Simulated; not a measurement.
### Random alloy of the tetragonal HfO2-TiO2 line, x = 0.1875 (96 atoms): from LDA to hybrid functionals

The cell holds 96 atoms: 26 Hf, 64 O and 6 Ti. Its edges and angles: a = 10.059 Å, b = 10.059 Å, c = 10.362 Å, α = 90.0°, β = 90.0°, γ = 90.0°. It derives from HfO2 (tetragonal HfO2-TiO2) and TiO2, repeated 2×2×2. tetragonal HfO2-TiO2: 96 atoms, 6 of 32 Hf sites given to Ti at random, cell and internal coordinates interpolated linearly between the end members (Vegard's rule); not relaxed, displaced by a Gaussian of 0.02 A. Lattice constants are starting values near those of PBE.

| Property | Result |
| --- | --- |
| method | Kohn-Sham DFT, PBE, PAW (set soft_2), plane waves (and 4 further levels or steps) |
| program | unnamed code |
| settings of one run | cutoff 420 eV, 1×1×1 k-mesh, fixed occupations, threads 4, repeats 1×1×1, PAW set soft 2 |
| cost | 5 runs, 32 min in all on 4 threads of Arm Neoverse N1, shared host (the runs of this entry) |
| notes | One k-point samples the zone, so gaps and level spacings can miss the band edges. The geometry was built by rule, was displaced at random and isn’t relaxed at this level: its force components are 0.60 eV/Å r.m.s. The host structure and its lattice constant were typed by rule, without a check against the phase diagram. The levels lack spin–orbit coupling, which is large for the heavy elements here. |
| free energy per atom | -4793.9953 eV/atom |
| density | 9.428 g/cm³ |
| pressure | 3.087 GPa |
| r.m.s. force component | 0.6007 eV/Å |
| spacing of highest filled and lowest empty level | 2.304 eV |
| wall time of the 5 DFT runs | 32 min |

In order of size, the gap is 2.24 eV (LDA), 2.29 eV (PBEsol), 2.30 eV (PBE), 2.63 eV (r2SCAN) and 3.82 eV (HSE06). Among the changes of functional, dispersion, potentials or spin set against this reference, functional HSE06 moves the forces most, by 68 meV/Å r.m.s. (11 %).

[Hosts, paths, dates, database ids (printed as entryN), source tags and the programs' standing remarks are cut or masked in the printed files.]
